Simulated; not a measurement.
**1T-SnS2 of n layers: modes against thickness**

Aim: how do the zone-centre modes of 1T-SnS2 of n layers change with n?

Method: DFT PBE+D3(BJ), scalar-relativistic, plane waves, PAW; PAW set soft_1.

## 1. Starting point

The cell holds 3 atoms: 1 Sn and 2 S. Cell: a = 3.650 Å, b = 3.650 Å, c = 29.680 Å, α = 90.0°, β = 90.0°, γ = 120.0°. Vacuum lies along c. The height across the vacuum is the one that the program set for its solve, not the one typed.

Structure file:

```cif
data_structure
_symmetry_space_group_name_H-M 'P 1'
_symmetry_Int_Tables_number 1
_cell_length_a 3.6500
_cell_length_b 3.6500
_cell_length_c 29.6800
_cell_angle_alpha 90.000
_cell_angle_beta 90.000
_cell_angle_gamma 120.000
_cell_volume 342.44
loop_
_atom_site_label
_atom_site_type_symbol
_atom_site_fract_x
_atom_site_fract_y
_atom_site_fract_z
_atom_site_occupancy
Sn1 Sn 0.00000 0.00000 0.31907 1
S2 S 0.33333 0.66667 0.36860 1
S3 S 0.66667 0.33333 0.26954 1
```

## 2. First relaxation: n = 1

The cell for n = 1 and its atoms are relaxed. The program lengthens the typed cell of 18.9 Å along the normal to 29.7 Å, as its cut-off of the electrostatics needs, and moves no atom.

Input file input.yaml:

```yaml
crystal:
  lattice:
    - [3.65, 0.0, 0.0]
    - [-1.825, 3.16099, 0.0]
    - [0.0, 0.0, 18.94]
  atoms:
    - { symbol: Sn, position: [0.0, 0.0, 0.5] }
    - { symbol: S, position: [0.333333, 0.666667, 0.577614] }
    - { symbol: S, position: [0.666667, 0.333333, 0.422386] }
  periodic: [true, true, false]
kpoints:
  mp_grid: { grid: [9, 9, 1] }
hamiltonian:
  xc: pbe
  dispersion: d3bj
  pseudopotentials: { kind: paw, paw: { folder: soft_1 } }
scf:
  occupations: { method: gaussian, width: 0.02 }
output:
  forces: true
  stress: true
  eigenvalues: true
relax:
  adjacent_minimum: "off"
  f_tol: 0.004
  max_steps: 80
  cell: { stress_2d_tol: 0.01 }
```

Command:

```console
> dft run input.yaml --threads 8 --pin off --max-ram 20480MiB --backend cpu --events-out ev --progress --plain --runs-dir out
```

Numbers of over 12 decimals in the logs are rounded to 6 here.

What it wrote:

```text
[...]
F+E_penalty+E_count = -7830.24413942 eV   max|allowed force component| = 5.015e-5 eV/Å   (the final SCF, on the basis selected at the relaxed cell)
  cell:  # Å, volume = 345.1425 Å³
    - [3.664390, 0, 0.0]
    - [-1.832195, 3.173455, 0.0]
    - [0.0, 0.0, 29.68003664]
  atoms:
    - { symbol: Sn, position: [0, 0, 0.319070] }
    - { symbol: S, position: [0.333333, 0.666667, 0.369075] }
    - { symbol: S, position: [0.666667, 0.333333, 0.269065] }
[key lines of the parts left out:]
SCF converged after 8 iterations
Free energy (F): -7830.244139 eV
Fermi energy:    -5.951377 eV
P = ½ c Tr σ = 0.0015 N/m
```

Elapsed: 4.5 s, on 8 threads of Arm Neoverse V2, shared host; peak memory 0.72 GiB.

Step by step:

```tsv
step	energy less that of the first step (eV)	largest force component (eV/Å)	volume (Å³)
1	0.0000	0.2119	342.44
2	0.0005	0.2302	343.12
3	-0.0050	0.0052	344.53
4	-0.0050	0.0019	345.01
5	-0.0050	0.0000	345.14
6*	-0.0051	0.0001	345.14
```

Relaxation steps marked * repeat the geometry before them on a plane-wave basis chosen anew for their cell, so energy and pressure can jump there. Relaxation step 2 was tried and not accepted.

Forces are held to the 12 operations that the run works with; a distortion that breaks them can't arise in this run.

```tsv
cell as run	before	after	change
a (Å)	3.650	3.664	+0.4 %
b (Å)	3.650	3.664	+0.4 %
```

The atoms that moved most (Å, along periodic axes as changes of fractional coordinates times the final cell, across vacuum about the mean position):

```tsv
atom	dx	dy	dz	length
S2	0.000	0.000	0.014	0.014
S3	0.000	0.000	-0.014	0.014
```

The relaxed structure:

```cif
data_structure
_symmetry_space_group_name_H-M 'P 1'
_symmetry_Int_Tables_number 1
_cell_length_a 3.6644
_cell_length_b 3.6644
_cell_length_c 29.6800
_cell_angle_alpha 90.000
_cell_angle_beta 90.000
_cell_angle_gamma 120.000
_cell_volume 345.14
loop_
_atom_site_label
_atom_site_type_symbol
_atom_site_fract_x
_atom_site_fract_y
_atom_site_fract_z
_atom_site_occupancy
Sn1 Sn 0.00000 0.00000 0.31907 1
S2 S 0.33333 0.66667 0.36907 1
S3 S 0.66667 0.33333 0.26906 1
```

This step gave:

| Property | Result |
| --- | --- |
| gap on the k-mesh | 1.634 eV |

The relaxation ends with a first cell vector of 3.664 Å.

## 3. A member of the series: n = 1

The relaxation for n = 1 is finished with tight tolerances.

input.yaml, the sections that differ from step 2:

```yaml
crystal:
  lattice:
    - [3.6643901664, 0.0, 0.0]
    - [-1.8321950832, 3.1734549735, 0.0]
    - [0.0, 0.0, 29.68003664]
  atoms:
    - { symbol: Sn, position: [0.0, 0.0, 0.319069687] }
    - { symbol: S, position: [0.3333333333, 0.6666666667, 0.3690748219] }
    - { symbol: S, position: [0.6666666667, 0.3333333333, 0.2690645521] }
  periodic: [true, true, false]
scf:
  occupations: { method: fixed }
relax:
  adjacent_minimum: "off"
  f_tol: 0.001
  max_steps: 60
  cell: { stress_2d_tol: 0.002 }
# kpoints, hamiltonian, output: as in step 2
```

What it wrote:

```text
[...]
Crystal: 3 atoms, lattice volume = 345.143 Å³
Basis set: ecut = 420 eV, 6675 PW (Γ), exchange–correlation on 50×50×400 points (8 copies of the dense FFT grid, shifted against one another)
Bands: 17, of which v1, the nominal top of the filled ones, is band 13 counted from 1 (12 counted from 0)
Symmetry: 12 space group operations
[...]
k-points: 12 of 81
[...]
--- Relaxed structure (1 steps of the walk, 1 accepted, 1 SCFs on fresh bases) ---
[...]
cell:  # Å, volume = 345.1425 Å³
    - [3.664390, 0.0, 0.0]
    - [-1.832195, 3.173455, 0.0]
    - [0.0, 0.0, 29.68003664]
  atoms:
    - { symbol: Sn, position: [0.0, 0.0, 0.319070] }
    - { symbol: S, position: [0.333333, 0.666667, 0.369075] }
    - { symbol: S, position: [0.666667, 0.333333, 0.269065] }
[key lines of the parts left out:]
SCF converged after 9 iterations
Free energy (F): -7830.244139 eV
Fermi energy:    -6.768624 eV
P = ½ c Tr σ = 0.0015 N/m
```

It took 1.9 s on 8 threads; peak memory 0.71 GiB.

Little changed from the start: no atom moved by 0.005 Å and no cell edge by 0.1 %.

The largest force component left is 0.050 meV/Å.

## 4. Zone-centre modes of the member: n = 1

The force constants come from the linear response of the density to a displacement.

The zone-centre modes follow for n = 1.

input.yaml, as its differences from that of step 3:

```diff
@@ -19,9 +19,4 @@
 output:
-  forces: true
-  stress: true
   eigenvalues: true
-relax:
-  adjacent_minimum: "off"
-  f_tol: 0.001
-  max_steps: 60
-  cell: { stress_2d_tol: 0.002 }
+phonons:
+  method: dfpt
```

What it wrote:

```text
Warning: crystal.symmetry: narrowed to the stabiliser of the run's FFT grids — unitary ops 12 → 6. A phonons.method: dfpt run fills in the rows of the dynamical matrix that it does not solve by its symmetry operations, which is exact only for operations that map its FFT grids onto themselves: filled in by any other, the frequencies could depend on the order in which like atoms are typed, or, by more than the grids' own error, on where the crystal sits among the grids' points. Excluded: 6 operations. The run can therefore solve more perturbations, solve them on more k-points, or both, and cost more. [rest of the remark cut]
[...]
Crystal: 3 atoms, lattice volume = 345.143 Å³
Basis set: ecut = 420 eV, 6675 PW (Γ), exchange–correlation on 50×50×400 points (8 copies of the dense FFT grid, shifted against one another)
Bands: 17, of which v1, the nominal top of the filled ones, is band 13 counted from 1 (12 counted from 0)
Symmetry: 12 space group operations
k-points: 25 of 81 (irreducible under 2 space group operations, time reversal used)
[...]
SCF iter   1: F=—  HF=-7830.766652 eV  |F-HF|=—  |Δ(HF+E_count)|=         —  Δρ=1.80e-2  dr2=1.79e0  ethr=3.10e-3  ⟨swp⟩=8.3  Hψ=2790  notcnv=0  defer=45
[...]
SCF iter  11: F=-7830.244139 eV  HF=-7830.244139 eV  |F-HF|=1.36e-11  |Δ(HF+E_count)|=  7.19e-11  Δρ=1.81e-8  dr2=1.27e-12  ethr=1.00e-12  ⟨swp⟩=24.5  Hψ=5333  notcnv=0
SCF 1 converged in 11 iterations: F = -7830.244139 eV  dr2 = 1.27e-12
[...]
DFPT response loops at Γ: preconditioner auto → none (the input reference at scf.mixing.eps_inf says where Resta's filter doesn't serve); β = 0.50; Broyden in place of MSR1
SCF converged after 11 iterations
Free energy (F): -7830.244139 eV
[...]
Internal energy: -7830.244139 eV  (E = F + TS)
E sigma→0 (E₀):  -7830.244139 eV
Fermi energy:    -6.768621 eV
[...]
--- Band table (eV; the first three rows and the last of 25) ---
  k-point 0: bands = [... 9 lower, -7.2313, -7.2313, -6.8543, -6.8543, -4.3336, -2.9032, -1.2997, -1.2997]
  k-point 1: bands = [... 9 lower, -7.5886, -7.5643, -7.3586, -6.7686, -3.9031, -2.3061, -1.4457, -1.0094]
  k-point 2: bands = [... 9 lower, -8.2777, -8.1681, -7.4204, -6.8066, -4.0104, -1.9007, -0.6810, -0.4526]
  k-point 24: bands = [... 9 lower, -9.7694, -8.6936, -7.8021, -7.0571, -4.0138, -1.1143, -0.4396, 0.0145]
--- Phonons (Γ-DFPT): 6 representative perturbations + reference, on 25 of 81 k-points (Σ response iterations 24) ---
  ASR residual: 4.336e-5 → 0.000e0 eV/Å²; symmetrization residual: 7.895e-6 eV/Å²
  The last average, over the group as it would stand without the narrowing to the FFT grids, took up to 1.321e-6 eV/Å² of the zone centre's force constants
  pairwise dispersion correction: d3bj (s6 = 1.0, s8 = 0.7875, a1 = 0.4289, a2_bohr = 4.4407), with the weights of each atom's references fixed at the reference crystal's, and the forces and stress that the weights' published response gives there kept as a pressure on the atom's counted neighbours (hamiltonian.dispersion)
  ASR residual per site (eV/Å²): 4.07e-5 4.34e-5 4.20e-5
  Γ frequencies (cm⁻¹): 0.00 0.00 0.00 190.69 190.69 200.61 200.61 302.62 351.51
  non-analytic LO–TO correction: not included (Born effective charges unavailable; polar crystals: no LO–TO splitting at Γ)
```

It took 13 s on 8 threads; peak memory 1.1 GiB.

Numbers from this step:

* sum-rule residual before enforcement: 4.34e-5 eV/Å²
* point group: -3m
* highest mode at the zone centre of this cell (no LO-TO term): 351.5 cm⁻¹
* lowest mode at the zone centre of this cell, translations apart: 190.7 cm⁻¹

Without the LO-TO term. Patterns of degenerate modes are one choice out of their space. The modes at Γ (shares of kinetic energy by element, %):

```tsv
mode	frequency (cm⁻¹)	symmetry	Sn %	S %
1	0.0	acoustic	65	35
2	0.0	acoustic	65	35
3	0.0	acoustic	65	35
4	190.7	Eg	0	100
5	190.7	Eg	0	100
6	200.6	Eu	35	65
7	200.6	Eu	35	65
8	302.6	A1g	0	100
9	351.5	A2u	35	65
```

Displacements in mode 5 (190.7 cm⁻¹), the largest set to 1:
```
Sn1  0.00  0.00  0.00
S2  -0.06 -1.00  0.00
S3   0.06  1.00  0.00
```

Displacements in mode 9 (351.5 cm⁻¹), the largest set to 1:
```
Sn1  0.00  0.00  0.54
S2   0.00  0.00 -1.00
S3   0.00  0.00 -1.00
```

With the three translations set apart, the lowest mode of the cell is real, 191 cm⁻¹, and the highest lies at 351.5 cm⁻¹.

## 5. First relaxation: n = 3

The cell for n = 3 and its atoms are relaxed. The program lengthens the typed cell of 30.7 Å along the normal to 53.3 Å, as its cut-off of the electrostatics needs, and moves no atom.

System of this step: SnS2. The cell holds 9 atoms: 3 Sn and 6 S. Cell: a = 3.650 Å, b = 3.650 Å, c = 53.280 Å, α = 90.0°, β = 90.0°, γ = 120.0°. Vacuum lies along c.

Input file input.yaml:

```yaml
crystal:
  lattice:
    - [3.65, 0.0, 0.0]
    - [-1.825, 3.16099, 0.0]
    - [0.0, 0.0, 30.74]
  atoms:
    - { symbol: Sn, position: [0.0, 0.0, 0.308068] }
    - { symbol: S, position: [0.333333, 0.666667, 0.355888] }
    - { symbol: S, position: [0.666667, 0.333333, 0.260247] }
    - { symbol: Sn, position: [0.0, 0.0, 0.5] }
    - { symbol: S, position: [0.333333, 0.666667, 0.54782] }
    - { symbol: S, position: [0.666667, 0.333333, 0.45218] }
    - { symbol: Sn, position: [0.0, 0.0, 0.691932] }
    - { symbol: S, position: [0.333333, 0.666667, 0.739753] }
    - { symbol: S, position: [0.666667, 0.333333, 0.644112] }
  periodic: [true, true, false]
kpoints:
  mp_grid: { grid: [9, 9, 1] }
hamiltonian:
  xc: pbe
  dispersion: d3bj
  pseudopotentials: { kind: paw, paw: { folder: soft_1 } }
scf:
  occupations: { method: gaussian, width: 0.02 }
output:
  forces: true
  stress: true
  eigenvalues: true
relax:
  adjacent_minimum: "off"
  f_tol: 0.004
  max_steps: 80
  cell: { stress_2d_tol: 0.01 }
```

What it wrote:

```text
[...]
Crystal: 9 atoms, lattice volume = 614.724 Å³
Basis set: ecut = 420 eV, 11867 PW (Γ), exchange–correlation on 50×50×720 points (8 copies of the dense FFT grid, shifted against one another)
Bands: 48, of which v1, the nominal top of the filled ones, is band 39 counted from 1 (38 counted from 0)
Symmetry: 12 space group operations
[...]
- { symbol: S, position: [0.333333, 0.666667, 0.207124] }
    - { symbol: S, position: [0.666667, 0.333333, 0.151524] }
    - { symbol: Sn, position: [0, 0, 0.288476] }
    - { symbol: S, position: [0.333333, 0.666667, 0.316236] }
    - { symbol: S, position: [0.666667, 0.333333, 0.260715] }
    - { symbol: Sn, position: [-3.006497436478022e-18, 0, 0.397605] }
    - { symbol: S, position: [0.333333, 0.666667, 0.425427] }
    - { symbol: S, position: [0.666667, 0.333333, 0.369828] }
[key lines of the parts left out:]
SCF converged after 8 iterations
Free energy (F): -23491.185859 eV
Fermi energy:    -5.935002 eV
P = ½ c Tr σ = -0.0014 N/m
```

Run time: 23 s. Hardware: 8 threads; peak memory 1.7 GiB; 2.9 min of CPU time.

Relaxation path:

```tsv
step	energy less that of the first step (eV)	largest force component (eV/Å)	volume (Å³)
1	0.0000	0.2035	614.72
2	0.0002	0.2356	617.16
3	-0.0158	0.0125	619.99
4	-0.0162	0.0071	620.48
5	-0.0162	0.0001	620.75
6*	-0.0164	0.0001	620.75
```

Relaxation steps marked * repeat the geometry before them on a plane-wave basis chosen anew for their cell, so energy and pressure can jump there. Relaxation step 2 was tried and not accepted.

Forces are held to the 12 operations that the run works with; a distortion that breaks them can't arise in this run.

```tsv
cell as run	before	after	change
a (Å)	3.650	3.668	+0.5 %
b (Å)	3.650	3.668	+0.5 %
```

The atoms that moved most (Å, along periodic axes as changes of fractional coordinates times the final cell, across vacuum about the mean position):

```tsv
atom	dx	dy	dz	length
S2	0.000	0.000	0.096	0.096
S9	0.000	0.000	-0.096	0.096
Sn7	0.000	0.000	-0.086	0.086
Sn1	0.000	0.000	0.086	0.086
S8	0.000	0.000	-0.073	0.073
S3	0.000	0.000	0.073	0.073
S6	0.000	0.000	-0.009	0.009
S5	0.000	0.000	0.009	0.009
```

This step gave:

| Item | Value |
| --- | --- |
| gap on the k-mesh | 1.471 eV |

The relaxation ends with a first cell vector of 3.668 Å.

## 6. Relaxation of a member: n = 3

The relaxation for n = 3 is finished with tight tolerances.

Input file input.yaml:

```yaml
crystal:
  lattice:
    - [3.667855842, 0.0, 0.0]
    - [-1.833927921, 3.1764563366, 0.0]
    - [0.0, 0.0, 53.28002888]
  atoms:
    - { symbol: Sn, position: [0.0, 0.0, 0.1793469439] }
    - { symbol: S, position: [0.3333333333, 0.6666666667, 0.2071237686] }
    - { symbol: S, position: [0.6666666667, 0.3333333333, 0.1515244452] }
    - { symbol: Sn, position: [0.0, 0.0, 0.2884758196] }
    - { symbol: S, position: [0.3333333333, 0.6666666667, 0.3162362935] }
    - { symbol: S, position: [0.6666666667, 0.3333333333, 0.2607153457] }
    - { symbol: Sn, position: [0.0, 0.0, 0.3976046953] }
    - { symbol: S, position: [0.3333333333, 0.6666666667, 0.425427194] }
    - { symbol: S, position: [0.6666666667, 0.3333333333, 0.3698278706] }
  periodic: [true, true, false]
kpoints:
  mp_grid: { grid: [9, 9, 1] }
hamiltonian:
  xc: pbe
  dispersion: d3bj
  pseudopotentials: { kind: paw, paw: { folder: soft_1 } }
scf:
  occupations: { method: fixed }
output:
  forces: true
  stress: true
  eigenvalues: true
relax:
  adjacent_minimum: "off"
  f_tol: 0.001
  max_steps: 60
  cell: { stress_2d_tol: 0.002 }
```

What it wrote:

```text
[...]
Crystal: 9 atoms, lattice volume = 620.754 Å³
Basis set: ecut = 420 eV, 12095 PW (Γ), exchange–correlation on 50×50×720 points (8 copies of the dense FFT grid, shifted against one another)
Bands: 48, of which v1, the nominal top of the filled ones, is band 39 counted from 1 (38 counted from 0)
Symmetry: 12 space group operations
[...]
k-points: 12 of 81
[...]
- { symbol: S, position: [0.333333, 0.666667, 0.2071237686] }
    - { symbol: S, position: [0.666667, 0.333333, 0.1515244452] }
    - { symbol: Sn, position: [0.0, 0.0, 0.2884758196] }
    - { symbol: S, position: [0.333333, 0.666667, 0.3162362935] }
    - { symbol: S, position: [0.666667, 0.333333, 0.2607153457] }
    - { symbol: Sn, position: [0.0, 0.0, 0.3976046953] }
    - { symbol: S, position: [0.333333, 0.666667, 0.425427194] }
    - { symbol: S, position: [0.666667, 0.333333, 0.3698278706] }
[key lines of the parts left out:]
SCF converged after 12 iterations
Free energy (F): -23491.185859 eV
Fermi energy:    -6.670651 eV
P = ½ c Tr σ = -0.0014 N/m
```

The job ended after 9 s (8 threads; peak memory 1.7 GiB; 68 s of CPU time).

Little changed from the start: no atom moved by 0.005 Å and no cell edge by 0.1 %.

The largest force component left is 0.15 meV/Å.

## 7. Zone-centre modes of the member: n = 3

The zone-centre modes follow for n = 3.

input.yaml, as its differences from that of step 6:

```diff
@@ -25,9 +25,4 @@
 output:
-  forces: true
-  stress: true
   eigenvalues: true
-relax:
-  adjacent_minimum: "off"
-  f_tol: 0.001
-  max_steps: 60
-  cell: { stress_2d_tol: 0.002 }
+phonons:
+  method: dfpt
```

What it wrote:

```text
[...]
Crystal: 9 atoms, lattice volume = 620.754 Å³
Basis set: ecut = 420 eV, 12095 PW (Γ), exchange–correlation on 50×50×720 points (8 copies of the dense FFT grid, shifted against one another)
Bands: 48, of which v1, the nominal top of the filled ones, is band 39 counted from 1 (38 counted from 0)
Symmetry: 12 space group operations
[...]
ASR residual: 9.472e-5 → 0.000e0 eV/Å²; symmetrization residual: 2.190e-5 eV/Å²
[...]
ASR residual per site (eV/Å²): 9.47e-5 3.11e-5 4.24e-5 3.01e-5 2.03e-5 2.44e-5 9.04e-5 3.06e-5 2.21e-5
  Γ frequencies (cm⁻¹): 0.00 0.00 0.00 14.47 14.47 23.12 25.64 25.64 39.67 191.58 191.58 193.16 193.16 197.71 197.71 201.07 201.07 209.04 209.04 211.58 211.58 301.04 302.80 305.62 348.74 350.34 351.35
[...]
[key lines of the parts left out:]
SCF converged after 14 iterations
Free energy (F): -23491.185859 eV
Fermi energy:    -6.670647 eV
```

The job ended after 3.6 min (8 threads; peak memory 3.4 GiB).

This step gave:

* sum-rule residual before enforcement: 9.47e-5 eV/Å²
* highest mode at the zone centre of this cell (no LO-TO term): 351.4 cm⁻¹
* lowest mode at the zone centre of this cell, translations apart: 14.47 cm⁻¹

Without the LO-TO term. Patterns of degenerate modes are one choice out of their space. Modes at Γ, with each element's share of the kinetic energy:

```tsv
mode	frequency (cm⁻¹)	symmetry	Sn %	S %
1	0.0	acoustic	65	35
2	0.0	acoustic	65	35
3	0.0	acoustic	65	35
4	14.5	Eg	66	34
5	14.5	Eg	66	34
6	23.1	A1g	65	35
7	25.6	Eu	68	32
8	25.6	Eu	68	32
9	39.7	A2u	66	34
10	191.6	Eg	0	100
11	191.6	Eg	0	100
12	193.2	Eu	5	95
13	193.2	Eu	5	95
14	197.7	Eg	18	82
15	197.7	Eg	18	82
16	201.1	Eu	35	65
17	201.1	Eu	35	65
18	209.0	Eg	16	84
19	209.0	Eg	16	84
20	211.6	Eu	27	73
21	211.6	Eu	27	73
22	301.0	A1g	0	100
23	302.8	A2u	0	100
24	305.6	A1g	0	100
25	348.7	A2u	35	65
26	350.3	A1g	35	65
27	351.4	A2u	34	66
```

Displacements in mode 5 (14.5 cm⁻¹), the largest set to 1:
```
Sn1  0.18 -1.00  0.00
S2   0.17 -0.95  0.00
S3   0.18 -1.00  0.00
Sn4  0.00  0.00  0.00
S5  -0.01  0.05  0.00
S6   0.01 -0.05  0.00
Sn7 -0.18  1.00  0.00
S8  -0.18  1.00  0.00
S9  -0.17  0.95  0.00
```

Displacements in mode 24 (305.6 cm⁻¹), the largest set to 1:
```
Sn1  0.00  0.00 -0.02
S2   0.00  0.00 -0.55
S3   0.00  0.00  0.58
Sn4  0.00  0.00  0.00
S5   0.00  0.00 -1.00
S6   0.00  0.00  1.00
Sn7  0.00  0.00  0.02
S8   0.00  0.00 -0.58
S9   0.00  0.00  0.55
```

With the three translations set apart, the lowest mode of the cell is real, 14.5 cm⁻¹, and the highest lies at 351.4 cm⁻¹.

## 8. All members side by side

The members are set side by side, also those not shown above.

Levels are modes at the zone centre of the cell, translations apart; they are counted by rank, so a column need not follow one mode. Cells along the series:

```tsv
n	atoms in the cell	space group	first cell vector (Å)	lowest level (cm⁻¹)	second level from below (cm⁻¹)	third level from below (cm⁻¹)	highest level (cm⁻¹)	gap on mesh (eV)
1	3	P-3m1	3.664	190.7	200.6	302.6	351.5	1.634
2	6	P-3m1	3.667	20.79	32.38	191.4	351.4	1.576
3	9	P-3m1	3.668	14.47	23.12	25.64	351.4	1.471
```

## 9. What came out

| Quantity | Value |
| --- | --- |
| members | 3 |
| highest level, n = 1 | 351.5 cm⁻¹ |
| highest level, n = 3 | 351.4 cm⁻¹ |

**Reading.** From n = 1 to 3 the lowest level goes from 190.7 to 14.5 cm⁻¹ and the highest from 351.5 to 351.4 cm⁻¹. These are levels by rank and need not be the same mode: a single layer has no interlayer modes, which come lowest from two layers on. These are harmonic frequencies at zero temperature: anharmonic shifts, linewidths and thermal expansion are left out. Spin-orbit coupling is left out, which can matter for the heavy elements here. In the phonons the program holds the C6 weights of the dispersion term fixed, leaving out their change with coordination. In a sheet the LO-TO splitting vanishes at the zone centre, so no such term is missing here.

[Logs are printed without paths, hosts, clocks, repeated set-up lines and the standing remarks that a program may print on its own settings, such as how far it seeks lower states.]

[Hosts, paths, dates, database ids (printed as entryN), source tags and the programs' standing remarks are cut or masked in the printed files.]
